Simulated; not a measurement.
# From contact to tunnelling in a linear Al chain

How fast does the current decay across a gap in a linear Al chain?

Program: an electronic-structure code. Level of theory: DFT PBE, plane waves, PAW; relaxation of a chain's period, in the first sound run; inputs show where later runs differ. Results are calculated unless marked as measured.

Most raw output is cut from this account.

### 1. Set-up

The cell holds 1 atom: 1 Al. Its edges and angles: a = 7.500 Å, b = 7.500 Å, c = 2.251 Å, α = 90.0°, β = 90.0°, γ = 90.0°. Vacuum lies along a and b. The structure's axis is c.

### 2. Relaxing the period

Band widths follow the bond lengths, so the chain is relaxed first. The atoms and the third cell vector are free; the box across stays fixed as vacuum. Moments are seeded so that a magnetic state can form if it lies lower. A Fermi-Dirac smearing is set since the result may be a metal. The pressure printed is a third of the stress's trace over the whole box, vacuum included; only the stress along the axis is relaxed.

Input file input.yaml:

```yaml
crystal:
  lattice:
    - [7.5, 0.0, 0.0]
    - [0.0, 7.5, 0.0]
    - [0.0, 0.0, 2.2506]
  atoms:
    - { symbol: Al, position: [0.5, 0.5, 0.0], spin: 0.5 }
magnetization:
  spin_polarized: true
kpoints:
  mp_grid: { grid: [1, 1, 36] }
scf:
  occupations: { method: fermi_dirac, width: 0.05 }
hamiltonian:
  xc: pbe
relax:
  cell: { fix: [a, b, alpha, beta, gamma] }
  max_steps: 60
```

Launch:

```sh
dft run input.yaml --threads 4 --pin off --max-ram 8192MiB --backend cpu --events-out ev --progress --plain --runs-dir out
```

Wall time 4.5 s (4 threads of Arm Neoverse V1, shared host); peak memory 0.34 GiB.

The steps of the relaxation:

| step | energy less that of the first step (eV) | largest force component (eV/Å) | pressure (GPa) | volume (Å³) |
| --- | --- | --- | --- | --- |
| 1 | 0.0000 | 0.0000 | 2.04 | 126.60 |
| 2 | -0.1280 | 0.0000 | 0.78 | 132.13 |
| 3 | -0.1482 | 0.0000 | 0.28 | 134.94 |
| 4 | -0.1494 | 0.0000 | 0.14 | 135.85 |
| 5* | -0.1505 | 0.0000 | 0.15 | 135.85 |

Relaxation steps marked * repeat the geometry before them on a plane-wave basis chosen anew for their cell, so energy and pressure can jump there.

| cell as run | before | after | change |
| --- | --- | --- | --- |
| c (Å) | 2.251 | 2.415 | +7.3 % |

Final coordinates:

```xyz
1
Lattice="7.5000 0.0000 0.0000 0.0000 7.5000 0.0000 0.0000 0.0000 2.4152" Properties=species:S:1:pos:R:3
Al    3.7500    3.7500    0.0000
```

This step gave:

```
energy at zero smearing    : -535.5618 eV
cell length along the wire : 2.415 Å
```

The cell's length comes to 2.415 Å with no moment.

### 3. The perfect wire

This step: DFT PBE, plane waves, PAW; channels and complex bands of a perfect chain.

At the relaxed period the Bloch states of the perfect chain are found at each energy: those that move forward count the open channels, and those that decay describe how a disturbance dies away inside the wire itself. An energy step of 0.035 eV is under the 0.039 eV that the program asks for its thermal average at 300 K.

Input file input.yaml:

```yaml
crystal:
  lattice:
    - [7.5, 0.0, 0.0]
    - [0.0, 7.5, 0.0]
    - [0.0, 0.0, 2.4151928503]
  atoms:
    - { symbol: Al, position: [0.5, 0.5, 0.0] }
kpoints:
  mp_grid: { grid: [1, 1, 34] }
scf:
  occupations: { method: fermi_dirac, width: 0.05 }
hamiltonian:
  xc: pbe
output:
  transmission:
    e_range: [-2, 2]
    de: 0.035
    kmesh: [1, 1]
    reduced_basis: true
    leads: [[0, 0]]
```

Wall time 6.3 s (4 threads); peak memory 0.37 GiB.

Numbers from this step:

- channels at the energy nearest the Fermi level, one spin: 2
- conductance of the lead as this run defines it: 2.000 G₀
- band gap: 0 eV

Table of open channels of the lead, one spin by energy, zero at the Fermi level:

energy (eV), open channels of the lead, one spin and a bar:
```
    -2.00       1.00 ##########
    -1.90       1.00 ##########
    -1.79       1.00 ##########
    -1.69       1.00 ##########
    -1.58       1.00 ##########
    -1.48       1.00 ##########
    -1.37       1.00 ##########
    -1.23       0.00 
    -1.12       0.00 
    -1.02       0.00 
    -0.92       0.00 
    -0.81       0.00 
    -0.70       0.00 
    -0.60       0.00 
    -0.49       0.00 
    -0.39       0.00 
    -0.28       2.00 ####################
    -0.18       2.00 ####################
    -0.07       2.00 ####################
    -0.01       2.00 ####################
     0.07       2.00 ####################
     0.17       2.00 ####################
     0.28       2.00 ####################
     0.38       2.00 ####################
     0.48       2.00 ####################
     0.59       2.00 ####################
     0.69       2.00 ####################
     0.80       3.00 ##############################
     0.91       3.00 ##############################
     1.01       3.00 ##############################
     1.11       3.00 ##############################
     1.22       3.00 ##############################
     1.36       3.00 ##############################
     1.47       3.00 ##############################
     1.57       3.00 ##############################
     1.68       3.00 ##############################
     1.78       3.00 ##############################
     1.89       3.00 ##############################
     1.99       3.00 ##############################
```

The slowest values at each energy, most degenerate partners merged, listed up to 1.5 1/Å. Im kz of the slowest decaying states against energy, zero at the Fermi level:

| energy (eV) | decay 1 (Å⁻¹) | decay 2 (Å⁻¹) | decay 3 (Å⁻¹) | decay 4 (Å⁻¹) |
| --- | --- | --- | --- | --- |
| -2.0000 | 0.676 | 1.12 | 1.25 | 1.37 |
| -1.7550 | 0.622 | 1.09 | 1.23 | 1.35 |
| -1.5100 | 0.564 | 1.06 | 1.20 | 1.33 |
| -1.2650 | 0.0266 | 0.499 | 1.03 | 1.17 |
| -0.9850 | 0.0845 | 0.413 | 0.996 | 1.14 |
| -0.7400 | 0.104 | 0.319 | 0.964 | 1.11 |
| -0.4950 | 0.114 | 0.181 | 0.930 | 1.08 |
| -0.2500 | 0.116 | 0.894 | 1.05 | 1.20 |
| -0.0050 | 0.112 | 0.858 | 1.02 | 1.17 |
| 0.2400 | 0.100 | 0.819 | 0.992 | 1.14 |
| 0.4850 | 0.0794 | 0.779 | 0.959 | 1.11 |
| 0.7650 | 0.0190 | 0.730 | 0.919 | 1.08 |
| 1.0100 | 0.684 | 0.884 | 1.05 | 1.17 |
| 1.2550 | 0.635 | 0.846 | 1.02 | 1.14 |
| 1.5000 | 0.582 | 0.807 | 0.984 | 1.11 |
| 1.7450 | 0.523 | 0.766 | 0.951 | 1.08 |

By hand: the program gives 2.7549 × 10^14 S/m² over the cell's cross-section of 56.25 Å² = 5.625 × 10^-19 m², so one cell conducts 1.550 × 10^-4 S. Divided by G0 = 2e²/h = 7.748 × 10^-5 S this is 2.00 G0, a resistance of 6.45 kΩ.

At the computed energy nearest the Fermi level there are 2 channels a spin, and the thermal average gives 2.00 G₀.

### 4. Transmission, stretch of the bond -0.2 Å

This step: DFT PBE, plane waves, PAW; transmission of a junction in a chain.

System of this step: linear Al chain. The cell holds 13 atoms: 13 Al. Its edges and angles: a = 7.500 Å, b = 7.500 Å, c = 31.198 Å, α = 90.0°, β = 90.0°, γ = 90.0°. Vacuum lies along a and b. The structure's axis is c.

The cell is now read as a scatterer between two semi-infinite leads, named by two sites one period apart. The scattering states in its self-consistent potential are matched to the leads' states at each energy. One point across is taken, as for a wire in vacuum.

Input file input.yaml:

```yaml
crystal:
  lattice:
    - [7.5, 0.0, 0.0]
    - [0.0, 7.5, 0.0]
    - [0.0, 0.0, 31.1975070541]
  atoms:
    - { symbol: Al, position: [0.5, 0.5, 0.0] }
    - { symbol: Al, position: [0.5, 0.5, 0.077416213] }
    - { symbol: Al, position: [0.5, 0.5, 0.154832426] }
    - { symbol: Al, position: [0.5, 0.5, 0.232248639] }
    - { symbol: Al, position: [0.5, 0.5, 0.309664852] }
    - { symbol: Al, position: [0.5, 0.5, 0.387081065] }
    - { symbol: Al, position: [0.5, 0.5, 0.458086509] }
    - { symbol: Al, position: [0.5, 0.5, 0.535502722] }
    - { symbol: Al, position: [0.5, 0.5, 0.612918935] }
    - { symbol: Al, position: [0.5, 0.5, 0.690335148] }
    - { symbol: Al, position: [0.5, 0.5, 0.767751361] }
    - { symbol: Al, position: [0.5, 0.5, 0.845167574] }
    - { symbol: Al, position: [0.5, 0.5, 0.922583787] }
kpoints:
  mp_grid: { grid: [1, 1, 4] }
scf:
  occupations: { method: fermi_dirac, width: 0.05 }
hamiltonian:
  xc: pbe
output:
  transmission:
    e_range: [-2, 2]
    de: 0.035
    kmesh: [1, 1]
    reduced_basis: true
    leads: [[12, 0]]
  dos: { projected: true, e_range: [-4, 3] }
  write_potential: true
  write_density: true
  volumetric_format: npy
```

Wall time 20 s (4 threads); peak memory 1.6 GiB.

Numbers from this step:

```yaml
energy_at_zero_smearing: -6962.1038 eV
transmission_at_the_energy_nearest_the_fermi_level_one_spin: 1.972
step_of_the_lead_s_hamiltonian: 1.7 meV
conductance_of_the_junction: 1.971 G₀
```

Table of transmission, one spin by energy, zero at the Fermi level:

energy (eV), transmission, one spin and a bar:
```
    -2.00       1.00 ##########
    -1.90       1.00 ##########
    -1.79       1.00 ##########
    -1.69       1.00 ##########
    -1.58       1.00 ##########
    -1.48       0.99 ##########
    -1.37       0.96 ##########
    -1.23       0.00 
    -1.12       0.00 
    -1.02       0.00 
    -0.92       0.00 
    -0.81       0.00 
    -0.70       0.00 
    -0.60       0.00 
    -0.49       0.00 
    -0.39       0.00 
    -0.28       1.90 ####################
    -0.18       1.96 ####################
    -0.07       1.97 #####################
    -0.01       1.97 #####################
     0.07       1.97 #####################
     0.17       1.95 ####################
     0.28       1.94 ####################
     0.38       1.93 ####################
     0.48       1.92 ####################
     0.59       1.92 ####################
     0.69       1.92 ####################
     0.80       2.15 ######################
     0.91       2.54 ###########################
     1.01       2.68 ############################
     1.11       2.74 #############################
     1.22       2.78 #############################
     1.36       2.81 #############################
     1.47       2.83 ##############################
     1.57       2.84 ##############################
     1.68       2.86 ##############################
     1.78       2.86 ##############################
     1.89       2.87 ##############################
     1.99       2.88 ##############################
```

The open channels of the lead, one spin by energy, zero at the Fermi level:

energy (eV), open channels of the lead, one spin and a bar:
```
   -2.000       1.00 ##########
   -1.790       1.00 ##########
   -1.615       1.00 ##########
   -1.405       1.00 ##########
   -1.195       0.00 
   -0.985       0.00 
   -0.810       0.00 
   -0.600       0.00 
   -0.390       0.00 
   -0.215       2.00 ####################
   -0.005       2.00 ####################
    0.205       2.00 ####################
    0.415       2.00 ####################
    0.590       2.00 ####################
    0.800       3.00 ##############################
    1.010       3.00 ##############################
    1.185       3.00 ##############################
    1.395       3.00 ##############################
    1.605       3.00 ##############################
    1.815       3.00 ##############################
```

Projected DOS an atom over height of the atomic layer and energy from the Fermi level. Layers: Al Al Al Al Al Al Al Al Al Al Al Al Al (hydrogen named only where alone); broadened by a Gaussian of 0.15 eV, since few k-points sample the long cell.

Values in states/eV, 22 rows by 13 columns, each cell a mean:
```
0.80 0.75 0.91 0.76 0.94 0.73 0.73 0.94 0.76 0.91 0.75 0.80 0.73
1.24 0.76 1.17 0.72 1.03 0.72 0.72 1.03 0.72 1.17 0.76 1.24 0.78
1.00 1.06 1.05 0.87 1.05 0.78 0.78 1.05 0.87 1.05 1.06 1.00 1.14
0.72 1.02 0.82 0.83 0.97 0.73 0.73 0.97 0.83 0.82 1.02 0.72 1.05
1.06 1.02 0.76 1.11 0.93 0.84 0.84 0.93 1.11 0.76 1.02 1.06 0.76
1.22 1.11 1.23 1.39 1.07 1.10 1.10 1.07 1.39 1.23 1.11 1.22 1.25
1.77 1.81 1.90 1.79 1.54 1.73 1.73 1.54 1.79 1.90 1.81 1.77 1.80
1.71 1.67 1.62 1.62 1.66 1.94 1.94 1.66 1.62 1.62 1.67 1.71 1.71
0.33 0.32 0.32 0.35 0.39 0.46 0.46 0.39 0.35 0.32 0.32 0.33 0.33
0.01 0.02 0.02 0.02 0.02 0.02 0.02 0.02 0.02 0.02 0.02 0.01 0.01
0.13 0.13 0.14 0.14 0.15 0.14 0.14 0.15 0.14 0.14 0.13 0.13 0.13
0.33 0.34 0.35 0.36 0.39 0.37 0.37 0.39 0.36 0.35 0.34 0.33 0.33
0.30 0.30 0.31 0.30 0.31 0.28 0.28 0.31 0.30 0.31 0.30 0.30 0.30
0.25 0.27 0.28 0.27 0.25 0.21 0.21 0.25 0.27 0.28 0.27 0.25 0.24
0.23 0.23 0.24 0.24 0.24 0.21 0.21 0.24 0.24 0.24 0.23 0.23 0.22
0.25 0.22 0.20 0.22 0.25 0.24 0.24 0.25 0.22 0.20 0.22 0.25 0.27
0.24 0.21 0.21 0.24 0.26 0.21 0.21 0.26 0.24 0.21 0.21 0.24 0.27
0.23 0.24 0.22 0.21 0.23 0.22 0.22 0.23 0.21 0.22 0.24 0.23 0.22
0.25 0.28 0.24 0.22 0.25 0.24 0.24 0.25 0.22 0.24 0.28 0.25 0.21
0.24 0.25 0.23 0.23 0.25 0.22 0.22 0.25 0.23 0.23 0.25 0.24 0.22
0.24 0.24 0.27 0.25 0.24 0.24 0.24 0.24 0.25 0.27 0.24 0.24 0.28
0.27 0.28 0.31 0.27 0.29 0.28 0.28 0.29 0.27 0.31 0.28 0.27 0.32
```
Columns: height of the atomic layer (Å) from 0 to 28.8; rows upwards: energy from the Fermi level (eV) from -3.98 to 1.47.

By hand: the program gives 2.7151 × 10^14 S/m² over the cell's cross-section of 56.25 Å² = 5.625 × 10^-19 m², so one cell conducts 1.527 × 10^-4 S. Divided by G0 = 2e²/h = 7.748 × 10^-5 S this is 1.97 G0, a resistance of 6.55 kΩ.

The conductance is 1.97 G₀, with 2 channels a spin open in the lead. The lead's Hamiltonian steps by 1.7 meV, which the program lets pass, though it counts in the error estimate.

### 5. The open system, stretch of the bond 0.3 Å

The bond is now opened by 0.3 Å, the other bonds kept.

The cell differs from the one that the last finished run ended in (c 31.198 → 31.698 Å).

input.yaml, the sections that differ from step 4:

```yaml
crystal:
  lattice:
    - [7.5, 0.0, 0.0]
    - [0.0, 7.5, 0.0]
    - [0.0, 0.0, 31.6975070541]
  atoms:
    - { symbol: Al, position: [0.5, 0.5, 0.0] }
    - { symbol: Al, position: [0.5, 0.5, 0.076195041] }
    - { symbol: Al, position: [0.5, 0.5, 0.152390082] }
    - { symbol: Al, position: [0.5, 0.5, 0.228585123] }
    - { symbol: Al, position: [0.5, 0.5, 0.304780164] }
    - { symbol: Al, position: [0.5, 0.5, 0.380975205] }
    - { symbol: Al, position: [0.5, 0.5, 0.466634713] }
    - { symbol: Al, position: [0.5, 0.5, 0.542829754] }
    - { symbol: Al, position: [0.5, 0.5, 0.619024795] }
    - { symbol: Al, position: [0.5, 0.5, 0.695219836] }
    - { symbol: Al, position: [0.5, 0.5, 0.771414877] }
    - { symbol: Al, position: [0.5, 0.5, 0.847609918] }
    - { symbol: Al, position: [0.5, 0.5, 0.923804959] }
# kpoints, scf, hamiltonian, output: as in step 4
```

Run time: 20 s. Hardware: 4 threads; peak memory 1.6 GiB; 72 s of CPU time.

This step gave:

```yaml
energy_at_zero_smearing: -6962.0560 eV
transmission_at_the_energy_nearest_the_fermi_level_one_spin: 1.930
step_of_the_lead_s_hamiltonian: 2.6 meV
conductance_of_the_junction: 1.927 G₀
```

The transmission, one spin by energy, zero at the Fermi level:

| energy (eV) | transmission, one spin |
| --- | --- |
| -2.000 | 0.985 |
| -1.895 | 0.989 |
| -1.790 | 0.993 |
| -1.685 | 0.996 |
| -1.615 | 0.998 |
| -1.510 | 1 |
| -1.405 | 0.994 |
| -1.300 | 0.733 |
| -1.195 | 0 |
| -1.090 | 0 |
| -0.985 | 0 |
| -0.915 | 0 |
| -0.810 | 0 |
| -0.705 | 0 |
| -0.600 | 0 |
| -0.495 | 0 |
| -0.390 | 0 |
| -0.285 | 1.75 |
| -0.215 | 1.85 |
| -0.110 | 1.92 |
| -0.005 | 1.93 |
| 0.100 | 1.91 |
| 0.205 | 1.88 |
| 0.310 | 1.85 |
| 0.415 | 1.83 |
| 0.485 | 1.82 |
| 0.590 | 1.82 |
| 0.695 | 1.81 |
| 0.800 | 1.97 |
| 0.905 | 2.32 |
| 1.010 | 2.47 |
| 1.115 | 2.55 |
| 1.185 | 2.59 |
| 1.290 | 2.63 |
| 1.395 | 2.66 |
| 1.500 | 2.69 |
| 1.605 | 2.71 |
| 1.710 | 2.72 |
| 1.815 | 2.74 |
| 1.885 | 2.75 |

Projected DOS an atom over height of the atomic layer and energy from the Fermi level. Layers: Al Al Al Al Al Al Al Al Al Al Al Al Al (hydrogen named only where alone); broadened by a Gaussian of 0.15 eV, since few k-points sample the long cell.

Values in states/eV, 22 rows by 13 columns, each cell a mean:
```
0.94 0.84 0.75 0.83 0.61 0.85 0.85 0.61 0.83 0.75 0.84 0.94 0.88
0.66 1.19 0.59 1.10 0.58 0.97 0.97 0.58 1.10 0.59 1.19 0.66 1.24
0.87 0.88 0.80 1.10 0.81 1.25 1.25 0.81 1.10 0.80 0.88 0.87 0.79
1.22 0.85 1.14 1.21 1.06 1.56 1.56 1.06 1.21 1.14 0.85 1.22 0.76
0.88 0.90 1.24 0.82 1.03 1.24 1.24 1.03 0.82 1.24 0.90 0.88 1.19
1.17 1.31 1.19 0.96 1.40 1.38 1.38 1.40 0.96 1.19 1.31 1.17 1.16
1.79 1.75 1.65 1.78 2.10 1.82 1.82 2.10 1.78 1.65 1.75 1.79 1.77
1.68 1.72 1.78 1.76 1.70 1.38 1.38 1.70 1.76 1.78 1.72 1.68 1.67
0.37 0.38 0.38 0.34 0.30 0.24 0.24 0.30 0.34 0.38 0.38 0.37 0.36
0.01 0.01 0.01 0.01 0.01 0.01 0.01 0.01 0.01 0.01 0.01 0.01 0.01
0.09 0.09 0.09 0.09 0.09 0.10 0.10 0.09 0.09 0.09 0.09 0.09 0.09
0.32 0.32 0.32 0.33 0.31 0.37 0.37 0.31 0.33 0.32 0.32 0.32 0.32
0.32 0.31 0.31 0.31 0.29 0.35 0.35 0.29 0.31 0.31 0.31 0.32 0.32
0.29 0.26 0.24 0.24 0.24 0.30 0.30 0.24 0.24 0.24 0.26 0.29 0.30
0.25 0.22 0.20 0.20 0.21 0.28 0.28 0.21 0.20 0.20 0.22 0.25 0.26
0.21 0.25 0.27 0.24 0.21 0.22 0.22 0.21 0.24 0.27 0.25 0.21 0.19
0.23 0.28 0.28 0.23 0.21 0.27 0.27 0.21 0.23 0.28 0.28 0.23 0.20
0.21 0.22 0.23 0.22 0.20 0.24 0.24 0.20 0.22 0.23 0.22 0.21 0.21
0.25 0.21 0.26 0.29 0.24 0.26 0.26 0.24 0.29 0.26 0.21 0.25 0.29
0.23 0.21 0.25 0.26 0.22 0.27 0.27 0.22 0.26 0.25 0.21 0.23 0.27
0.26 0.26 0.22 0.26 0.25 0.25 0.25 0.25 0.26 0.22 0.26 0.26 0.23
0.33 0.32 0.28 0.33 0.31 0.33 0.33 0.31 0.33 0.28 0.32 0.33 0.27
```
Columns: height of the atomic layer (Å) from 0 to 29.3 (not evenly spaced); rows upwards: energy from the Fermi level (eV) from -3.98 to 1.47.

The conductance is 1.93 G₀, with 2 channels a spin open in the lead. The conductance is 0.98 times that of the last run that gave one. The lead's Hamiltonian steps by 2.6 meV, which the program lets pass, though it counts in the error estimate.

(Part 1 of 3 ends here.)

[Logs are printed without paths, hosts, clocks, repeated set-up lines and the standing remarks that a program may print on its own settings, such as how far it seeks lower states.]

[Hosts, paths, dates, database ids (printed as entryN), source tags and the programs' standing remarks are cut or masked in the printed files.]
